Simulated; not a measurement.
# Phonons of HfRe in the Bh ordering

The plan: relax HfRe in the Bh ordering, check its phonons, and, if the lattice is stable, compute its Eliashberg function and ρ(T).

Main program and level: unnamed code; DFT PBEsol, scalar-relativistic, plane waves, PAW.

Report form: the programs' logs are mostly left out.

The structure was built from a prototype and need not be the compound's stable phase.

## (1) The structure

It takes space group P-6m2 (No. 187, hexagonal). Conventional cell: a = 2.973 Å, b = 2.973 Å, c = 4.854 Å, α = 90.00°, β = 90.00°, γ = 120.00°. Nearest to Hf lie 6 Hf at 2.97 Å and 6 Re at 2.97 Å. Nearest to Re lie 6 Re at 2.97 Å and 6 Hf at 2.97 Å. Farther neighbours are not listed.

Coordinates:

```cif
data_structure
_symmetry_space_group_name_H-M 'P 1'
_symmetry_Int_Tables_number 1
_cell_length_a 2.9727
_cell_length_b 2.9727
_cell_length_c 4.8544
_cell_angle_alpha 90.000
_cell_angle_beta 90.000
_cell_angle_gamma 120.000
_cell_volume 37.15
loop_
_atom_site_label
_atom_site_type_symbol
_atom_site_fract_x
_atom_site_fract_y
_atom_site_fract_z
_atom_site_occupancy
Hf1 Hf 0.33333 0.66667 0.25000 1
Re2 Re 0.66667 0.33333 0.75000 1
```

## (2) Rough relaxation

Large forces or a large pressure at the start call for a first relaxation with loose thresholds.

input.yaml

```yaml
crystal:
  lattice:
    - [2.97267, 0.0, 0.0]
    - [-1.48633, 2.57441, 0.0]
    - [0.0, 0.0, 4.85437]
  atoms:
    - { symbol: Hf, position: [0.33333333, 0.66666667, 0.25] }
    - { symbol: Re, position: [0.66666667, 0.33333333, 0.75] }
kpoints:
  mp_grid: { grid: [9, 9, 4] }
hamiltonian:
  xc: pbesol
scf:
  occupations: { method: gaussian, width: 0.1 }
output:
  forces: true
  stress: true
  eigenvalues: true
relax:
  adjacent_minimum: "off"
  f_tol: 0.05
  max_steps: 80
  cell: { stress_tol: 0.5 }
```

Launch:

```
$ dft run input.yaml --threads 4 --pin off --max-ram 8192MiB --backend cpu --events-out ev --progress --plain --runs-dir out
```

Elapsed: 9.1 s, on 4 threads of Arm Neoverse V2, shared host; peak memory 0.37 GiB.

Step by step:

```csv
step,energy less that of the first step (eV),largest force component (eV/Å),pressure (GPa),volume (Å³)
1,0.0000,0.0000,-12.97,37.15
2,-0.0614,0.0000,11.65,32.88
3,-0.1227,0.0000,-0.75,34.73
4,-0.1340,0.0000,-0.34,34.68
5,-0.2018,0.0000,2.72,34.36
6,-0.2620,0.0000,4.26,34.61
7,-0.1410,0.0000,-13.05,38.37
8,-0.2714,0.0000,0.01,35.39
9*,-0.2714,0.0000,0.00,35.39
```

Relaxation steps marked * repeat the geometry before them on a plane-wave basis chosen anew for their cell, so energy and pressure can jump there. Relaxation step 7 was tried and not accepted.

The run keeps the 12 symmetry operations that it works with, so distortions that break them were not tested.

```
     cell as run  before  after   change
           a (Å)   2.973  3.131   +5.3 %
           b (Å)   2.973  3.131   +5.3 %
           c (Å)   4.854  4.170  -14.1 %
volume (Å³/atom)   18.57  17.70   -4.7 %
```

The relaxed structure:

```cif
data_structure
_symmetry_space_group_name_H-M 'P 1'
_symmetry_Int_Tables_number 1
_cell_length_a 3.1307
_cell_length_b 3.1307
_cell_length_c 4.1696
_cell_angle_alpha 90.000
_cell_angle_beta 90.000
_cell_angle_gamma 120.000
_cell_volume 35.39
loop_
_atom_site_label
_atom_site_type_symbol
_atom_site_fract_x
_atom_site_fract_y
_atom_site_fract_z
_atom_site_occupancy
Hf1 Hf 0.33333 0.66667 0.25000 1
Re2 Re 0.66667 0.33333 0.75000 1
```

Numbers from this step:

```
pressure          : 0.004807 GPa
volume per atom   : 17.70 Å³
metallic on mesh  : yes
gap on the k-mesh : 0 eV
```

The largest force is now zero by symmetry and the largest stress component 0.22 GPa.

## (3) Relaxation

Lattice constant and positions set the bands and the force constants, so the cell is relaxed first.

input.yaml

```yaml
crystal:
  lattice:
    - [3.1306636756, -3.0402e-06, 0.0]
    - [-1.5653292049, 2.7112357939, 0.0]
    - [0.0, 0.0, 4.1696036508]
  atoms:
    - { symbol: Hf, position: [0.3333333333, 0.6666666667, 0.25] }
    - { symbol: Re, position: [0.6666666667, 0.3333333333, 0.75] }
kpoints:
  mp_grid: { grid: [12, 12, 8] }
hamiltonian:
  xc: pbesol
scf:
  occupations: { method: gaussian, width: 0.1 }
output:
  forces: true
  stress: true
  eigenvalues: true
  write_density: true
  write_potential: true
  elf: true
  volumetric_format: npy
relax:
  adjacent_minimum: "off"
  f_tol: 0.005
  max_steps: 80
  cell: { stress_tol: 0.05 }
```

The job ended after 12 s (4 threads; peak memory 0.45 GiB; 47 s of CPU time).

The steps of the relaxation:

```
step  energy less that of the first step (eV)  largest force component (eV/Å)  pressure (GPa)  volume (Å³)
   1                                   0.0000                          0.0000            0.00        35.39
   2                                  -0.0015                          0.0000            1.71        34.78
   3                                  -0.0035                          0.0000           -2.21        35.57
   4                                  -0.0067                          0.0000           -0.13        35.22
   5                                  -0.0068                          0.0000            0.00        35.21
   6                                  -0.0067                          0.0000            0.00        35.21
```

The log counts 1 steps on a newly chosen plane-wave basis, not all of them marked here; energy and pressure can jump at such steps.

```csv
"conventional cell, symmetrised",before,after,change
a (Å),3.131,3.100,-1.0 %
b (Å),3.131,3.100,-1.0 %
c (Å),4.170,4.231,+1.5 %
volume (Å³/atom),17.70,17.60,-0.5 %
```

The relaxed structure:

```
Hf Re
1.0
     3.09964    0.00000    0.00000
    -1.54982    2.68437    0.00000
     0.00000    0.00000    4.23125
Hf Re
1 1
Direct
  0.33333 0.66667 0.25000
  0.66667 0.33333 0.75000
```

Numbers from this step:

- pressure: -0.003109 GPa
- volume per atom: 17.60 Å³

ELF in the ac plane at fractional y = 0.333, with atoms of Re within 0.2 Å of it. It is the smooth field of the valence electrons, not physical close to the nuclei.

Ten even steps from '0' (0.15) to '9' (0.74):
```
3333333333333333
2344332357777642
1244322589999963
1234212699779983
0134202798437983
0134202798437983
1234212699779983
1244322589999963
2344332357777642
3333333333333333
3211123332112233
1000012343333443
0000001244444431
0011100135665420
0133210025665310
0244310024665300
0244310024665300
0133210025665310
0011100135665420
0000001244444431
1000012343333443
3211123332112233
```
Columns run along a (3.1 Å), rows up along c (4.2 Å). Atoms in or near the plane, at fractional coordinates: Re at (0.67, 0.75).

Electrostatic potential energy in the ac plane at fractional y = 0.333, with atoms of Re within 0.2 Å of it. With pseudopotentials it is smooth inside the atoms' cores, unlike the true potential.

Ten even steps from '_' (-51 eV) to '@' (23 eV):
```
@@@@@@@@@@@@@@%%%%##******##%%@@
@@@@@@@@@@@@%%##**==----==++##%%
@@@@@@@@@@@@%%**--::......--++##
%%@@@@@@@@@@##==::________..--**
%%@@@@@@@@%%**--..__________::++
%%@@@@@@@@%%**--..__________::++
%%@@@@@@@@@@##==::________..--**
@@@@@@@@@@@@%%**--::......--++##
@@@@@@@@@@@@%%##**==----==++##%%
@@@@@@@@@@@@@@%%%%##******##%%@@
@@@@@@@@@@@@@@@@@@%%%%%%%%@@@@@@
@@@@@@@@@@@@@@@@@@@@@@@@@@@@@@@@
@@%%%%%%%%@@@@@@@@@@@@@@@@@@@@@@
%%%%%%%%%%%%@@@@@@@@@@@@@@@@@@@@
%%########%%%%@@@@@@@@@@@@@@@@@@
%%##########%%@@@@@@@@@@@@@@@@%%
%%##########%%@@@@@@@@@@@@@@@@%%
%%########%%%%@@@@@@@@@@@@@@@@@@
%%%%%%%%%%%%@@@@@@@@@@@@@@@@@@@@
@@%%%%%%%%@@@@@@@@@@@@@@@@@@@@@@
@@@@@@@@@@@@@@@@@@@@@@@@@@@@@@@@
@@@@@@@@@@@@@@@@@@%%%%%%%%@@@@@@
```
Columns run along a (3.1 Å; values clipped at the 3rd and 97th percentile), rows up along c (4.2 Å). Atoms in or near the plane, at fractional coordinates: Re at (0.67, 0.75).

Valence density in the ac plane at fractional y = 0.333, with atoms of Re within 0.2 Å of it. It is the smooth field of the valence electrons, not physical close to the nuclei.

Values in e/Å³, 19 rows by 16 columns, each cell a mean:
```
0.3 0.3 0.2 0.2 0.3 0.3 0.4 0.6 0.9 1.2 1.4 1.5 1.3 1.0 0.7 0.5
0.4 0.3 0.3 0.2 0.3 0.4 0.6 1.0 1.9 2.8 3.5 3.6 3.1 2.2 1.2 0.7
0.5 0.3 0.3 0.3 0.3 0.4 0.7 1.7 3.3 5.0 5.8 5.9 5.4 3.9 2.1 1.0
0.5 0.3 0.3 0.3 0.3 0.4 0.9 2.3 4.5 6.4 6.8 6.8 6.7 5.3 2.9 1.2
0.6 0.3 0.3 0.3 0.3 0.5 1.0 2.5 4.9 6.7 6.8 6.7 6.9 5.6 3.2 1.3
0.5 0.3 0.3 0.3 0.3 0.4 0.9 2.1 4.3 6.1 6.7 6.8 6.5 5.0 2.7 1.2
0.4 0.3 0.3 0.3 0.3 0.4 0.7 1.4 2.7 4.2 5.1 5.2 4.6 3.2 1.8 0.8
0.4 0.3 0.2 0.2 0.3 0.3 0.5 0.8 1.3 2.0 2.5 2.5 2.2 1.5 0.9 0.6
0.3 0.3 0.2 0.2 0.3 0.3 0.4 0.5 0.7 0.9 1.0 1.0 0.9 0.7 0.5 0.4
0.3 0.3 0.3 0.3 0.3 0.3 0.3 0.4 0.4 0.5 0.5 0.5 0.5 0.4 0.4 0.3
0.3 0.3 0.4 0.4 0.3 0.3 0.3 0.3 0.3 0.3 0.3 0.3 0.3 0.3 0.3 0.3
0.4 0.5 0.6 0.6 0.6 0.4 0.3 0.3 0.3 0.3 0.3 0.3 0.3 0.3 0.3 0.3
0.5 0.7 1.0 1.1 0.9 0.6 0.4 0.3 0.3 0.3 0.3 0.3 0.3 0.3 0.3 0.3
0.6 0.9 1.3 1.4 1.2 0.8 0.5 0.3 0.3 0.2 0.2 0.2 0.2 0.2 0.3 0.4
0.5 0.9 1.2 1.3 1.1 0.7 0.5 0.3 0.3 0.2 0.2 0.2 0.2 0.3 0.3 0.4
0.4 0.6 0.8 0.9 0.8 0.6 0.4 0.3 0.3 0.3 0.3 0.3 0.3 0.3 0.3 0.3
0.3 0.4 0.5 0.5 0.5 0.4 0.3 0.3 0.3 0.3 0.3 0.3 0.3 0.3 0.3 0.3
0.3 0.3 0.3 0.3 0.3 0.3 0.3 0.3 0.3 0.4 0.4 0.4 0.4 0.3 0.3 0.3
0.3 0.3 0.2 0.2 0.3 0.3 0.3 0.4 0.5 0.5 0.6 0.6 0.5 0.5 0.4 0.3
```
Columns run along a (3.1 Å), rows up along c (4.2 Å). Atoms in or near the plane, at fractional coordinates: Re at (0.67, 0.75).

The largest force is now zero by symmetry and the largest stress component 0.0046 GPa.

## (4) Relaxing tightly for phonons

No force is left; the cell is relaxed once more with another smearing and tight thresholds.

input.yaml

```yaml
crystal:
  lattice:
    - [3.0996372291, -3.0101e-06, 0.0]
    - [-1.5498160078, 2.684366088, 0.0]
    - [0.0, 0.0, 4.2312534322]
  atoms:
    - { symbol: Hf, position: [0.3333333333, 0.6666666667, 0.25] }
    - { symbol: Re, position: [0.6666666667, 0.3333333333, 0.75] }
kpoints:
  mp_grid: { grid: [12, 12, 8] }
hamiltonian:
  xc: pbesol
scf:
  occupations: { method: methfessel_paxton, width: 0.2 }
output:
  forces: true
  stress: true
  eigenvalues: true
relax:
  adjacent_minimum: "off"
  f_tol: 0.001
  max_steps: 60
  cell: { stress_tol: 0.01 }
```

Wall time 7.1 s (4 threads); peak memory 0.44 GiB; 26 s of CPU time.

Little changed from the start: no atom moved by 0.005 Å and no cell edge by 0.1 %.

Numbers from this step:

* pressure: -0.004724 GPa

The largest force is now zero by symmetry and the largest stress component 0.0049 GPa, small enough for phonons.

## (5) Lattice stability: q 2×2×1, k 6×6×4

Couplings are defined for a stable lattice alone, so phonons come first.

input.yaml

```yaml
crystal:
  lattice:
    - [3.1003465042, -3.0107e-06, 0.0]
    - [-1.5501706447, 2.6849803386, 0.0]
    - [0.0, 0.0, 4.229518635]
  atoms:
    - { symbol: Hf, position: [0.3333333333, 0.6666666667, 0.25] }
    - { symbol: Re, position: [0.6666666667, 0.3333333333, 0.75] }
kpoints:
  mp_grid: { grid: [6, 6, 4] }
hamiltonian:
  xc: pbesol
scf:
  occupations: { method: methfessel_paxton, width: 0.2 }
output:
  eigenvalues: true
phonons:
  method: dfpt
  qmesh: [2, 2, 1]
  temperatures: { t_max: 1000, t_step: 50 }
  qpath:
    path:
      - [[0.0, 0.0, 0.0], [0.5, 0.0, 0.0], [0.33333333, 0.33333333, 0.0], [0.0, 0.0, 0.0], [0.0, 0.0, 0.5], [0.5, 0.0, 0.5], [0.33333333, 0.33333333, 0.5], [0.0, 0.0, 0.5]]
      - [[0.5, 0.0, 0.5], [0.5, 0.0, 0.0]]
      - [[0.33333333, 0.33333333, 0.5], [0.33333333, 0.33333333, 0.0]]
    npoints: 10
```

Run time: 12 s. Hardware: 4 threads; peak memory 0.53 GiB.

Numbers from this step:

* share of imaginary modes in the plain interpolation between solved wavevectors: 0.1865
* highest frequency, solved or plainly interpolated: 182.7 cm⁻¹

Solved on the 2×2×1 mesh alone; all other wavevectors are interpolated, and an axis with one point has no dispersion of its own. Phonon branches along the path, in cm⁻¹:

```csv
point,branch 1,branch 2,branch 3,branch 4,branch 5,branch 6
Γ,-72,-72,0,0,0,121
halfway,-69,25,55,64,126,127
M,-76,43,98,99,130,183
halfway,-54,63,86,122,123,176
K,44,60,84,111,153,159
halfway,-58,35,45,90,126,137
Γ,-72,-72,0,0,0,121
halfway,-66,-66,-27,-27,46,111
A,-51,-51,-50,-50,84,86
halfway,-60,54,63,85,97,123
L,-68,84,92,102,109,181
halfway,-44,84,92,110,117,174
H,60,60,84,111,153,153
halfway,-54,68,76,85,100,134
A,-51,-51,-50,-50,84,86
jump to L,-68,84,92,102,109,181
halfway,-73,62,95,101,123,182
M,-76,43,98,99,130,183
jump to H,60,60,84,111,153,153
halfway,52,60,84,111,153,156
K,44,60,84,111,153,159
```

Lowest modes at the softest wavevector of the mesh. Modes at q = (0.500, 0.000, 0.000), with each element's share of the kinetic energy (negative means imaginary):

```
mode  frequency (cm⁻¹)  Hf %  Re %
   1             -76.5     8    92
   2              43.0    66    34
   3              98.2    92     8
   4              99.2     3    97
   5             130.4    34    66
   6             182.7    97     3
```

Displacements in mode 1 (-76.5 cm⁻¹), the largest set to 1, in the home cell:
```
Hf1  0.17 -0.29  0.00
Re2  0.58 -1.00  0.00
```

Displacements in mode 2 (43.0 cm⁻¹), the largest set to 1, in the home cell:
```
Hf1 0.00 0.00 1.00
Re2 0.00 0.00 0.71
```

Among the solved wavevectors the lowest mode, translations apart, is -76.5 cm⁻¹, imaginary.

## (6) Phonons: q 3×3×2, k 9×9×6

An imaginary mode on so few k-points may come from the sampling, so the phonons are repeated with another q and k mesh.

input.yaml: that of step 5 with these lines changed.

```diff
@@ -9,3 +9,3 @@
 kpoints:
-  mp_grid: { grid: [6, 6, 4] }
+  mp_grid: { grid: [9, 9, 6] }
 hamiltonian:
@@ -18,3 +18,3 @@
   method: dfpt
-  qmesh: [2, 2, 1]
+  qmesh: [3, 3, 2]
   temperatures: { t_max: 1000, t_step: 50 }
```

It took 2 min on 4 threads; peak memory 1 GiB.

This step gave:

| Item | Value |
| --- | --- |
| share of imaginary modes in the plain interpolation between solved wavevectors | 0.0564 |
| highest frequency, solved or plainly interpolated | 178.7 cm⁻¹ |

Solved on the 3×3×2 mesh alone; all other wavevectors are interpolated. Phonon branches along the path, in cm⁻¹:

| point | branch 1 | branch 2 | branch 3 | branch 4 | branch 5 | branch 6 |
| --- | --- | --- | --- | --- | --- | --- |
| Γ | 0 | 0 | 0 | 45 | 45 | 158 |
| halfway | -32 | 21 | 67 | 90 | 130 | 146 |
| M | -31 | 70 | 96 | 117 | 127 | 179 |
| halfway | 18 | 80 | 101 | 125 | 130 | 173 |
| K | 32 | 92 | 107 | 120 | 154 | 158 |
| halfway | -12 | 34 | 70 | 103 | 139 | 143 |
| Γ | 0 | 0 | 0 | 45 | 45 | 158 |
| halfway | -6 | -6 | 40 | 40 | 90 | 160 |
| A | -18 | -18 | 38 | 38 | 146 | 147 |
| halfway | 45 | 50 | 56 | 94 | 113 | 133 |
| L | 33 | 50 | 62 | 91 | 96 | 155 |
| halfway | 11 | 38 | 72 | 96 | 102 | 152 |
| H | -30 | 23 | 78 | 99 | 110 | 149 |
| halfway | 48 | 56 | 58 | 95 | 107 | 135 |
| A | -18 | -18 | 38 | 38 | 146 | 147 |
| jump to L | 33 | 50 | 62 | 91 | 96 | 155 |
| halfway | -6 | 55 | 91 | 98 | 115 | 167 |
| M | -31 | 70 | 96 | 117 | 127 | 179 |
| jump to H | -30 | 23 | 78 | 99 | 110 | 149 |
| halfway | 25 | 57 | 102 | 105 | 134 | 153 |
| K | 32 | 92 | 107 | 120 | 154 | 158 |

Lowest modes at the softest wavevector of the mesh. Modes at q = (0.000, 0.333, 0.000), with each element's share of the kinetic energy (negative means imaginary):

| mode | frequency (cm⁻¹) | Hf % | Re % |
| --- | --- | --- | --- |
| 1 | -32.5 | 21 | 79 |
| 2 | 43.7 | 57 | 43 |
| 3 | 82.3 | 3 | 97 |
| 4 | 104.5 | 79 | 21 |
| 5 | 138.9 | 43 | 57 |
| 6 | 156.1 | 97 | 3 |

Displacements in mode 1 (-32.5 cm⁻¹), the largest set to 1, in the home cell (x, y, z of the real part, then of the imaginary part):
```
Hf1  0.50  0.00  0.00 -0.18  0.00  0.00
Re2  1.00  0.00  0.00  0.09  0.00  0.00
```

Displacements in mode 2 (43.7 cm⁻¹), the largest set to 1, in the home cell (x, y, z of the real part, then of the imaginary part):
```
Hf1  0.00  0.00  0.98  0.00  0.00  0.21
Re2  0.00  0.00  0.82  0.00  0.00 -0.26
```

The modes has structure finer than the step of the table below, so its rows give means over 5 cm⁻¹, whole bins alone (the curve runs from -42.7 to 194 cm⁻¹). Peaks (cm⁻¹: height): Hf -11.5: 0.00539, 53.9: 0.0210, 108.9: 0.0301, 152.0: 0.0298; Re -21.9: 0.0125, 25.7: 0.0312, 53.9: 0.0347, 92.6: 0.0375, 146.1: 0.0151.

Phonopy on the run's constants, 21x21x13 mesh, Gaussian sigma 2.0 cm⁻¹. Table of modes by wavenumber; means over each step; values in 1/cm⁻¹/cell:

```csv
wavenumber (cm⁻¹),Hf,Re
-40,1.4e-6,8.5e-6
-35,2.7e-4,9.5e-4
-30,0.00203,0.00680
-25,0.00337,0.00987
-20,0.00366,0.0103
-15,0.00424,0.00836
-10,0.00464,0.00871
-5,0.00156,0.00271
0,4.5e-4,5.6e-4
5,0.00159,0.00225
10,0.00292,0.00614
15,0.00481,0.00968
20,0.00724,0.0167
25,0.00858,0.0296
30,0.00859,0.0229
35,0.00939,0.0201
40,0.0103,0.0223
45,0.0146,0.0300
50,0.0175,0.0318
55,0.0202,0.0305
60,0.0168,0.0150
65,0.0181,0.0109
70,0.0188,0.0120
75,0.0203,0.0135
80,0.0191,0.0160
85,0.0188,0.0215
90,0.0235,0.0330
95,0.0254,0.0346
100,0.0248,0.0269
105,0.0248,0.0177
110,0.0281,0.0113
115,0.0238,0.0113
120,0.0189,0.0121
125,0.0181,0.0138
130,0.0150,0.0116
135,0.0139,0.0121
140,0.0150,0.0127
145,0.0209,0.0147
150,0.0283,0.0141
155,0.0276,0.00994
160,0.0209,0.00378
165,0.0160,9.3e-4
170,0.0104,3.7e-4
175,0.00565,1.4e-4
180,0.00112,2.0e-5
185,1.9e-5,0
190,0,0
```

No LO-TO term; unit eigenvectors of the mass-weighted matrix. The modes at Γ (shares of kinetic energy by element, %):

```
mode  frequency (cm⁻¹)  symmetry  Hf %  Re %
   1               0.0   unnamed    49    51
   2               0.0   unnamed    49    51
   3               0.0   unnamed    49    51
   4              44.6        E'    51    49
   5              44.6        E'    51    49
   6             157.6      A2''    51    49
```

Displacements in mode 4 (44.6 cm⁻¹), the largest set to 1:
```
Hf1  0.00  1.00  0.00
Re2  0.00 -0.96  0.00
```

Displacements in mode 6 (157.6 cm⁻¹), the largest set to 1:
```
Hf1  0.00  0.00  1.00
Re2  0.00  0.00 -0.96
```

Among the solved wavevectors the lowest mode, translations apart, is -32.5 cm⁻¹, imaginary.

## (7) Results

- phonon run of the rows without a label of their own: PBEsol, q 3×3×2, k 9×9×6
- softest mode on the q mesh: -32.5 cm⁻¹ at q = (0, 0.333, 0)
- highest frequency, solved or plainly interpolated: 179 cm⁻¹

The lattice is dynamically unstable at this level: a mode at q = (0, 0.333, 0) is imaginary, 32.5i cm⁻¹, so no harmonic coupling constant or resistivity is defined for this structure. These meshes are coarse, and single modes of a metal can move by tens of cm⁻¹ with the k mesh. The coarser mesh found an imaginary mode at another wavevector, which this mesh lacks. Spin–orbit coupling, left out here, matters for Hf and Re. The structure was built by hand as an ordered model, and its stability against other phases was not tested.

[Logs are printed without paths, hosts, clocks, repeated set-up lines and the standing remarks that a program may print on its own settings, such as how far it seeks lower states.]

[Hosts, paths, dates, database ids (printed as entryN), source tags and the programs' standing remarks are cut or masked in the printed files.]
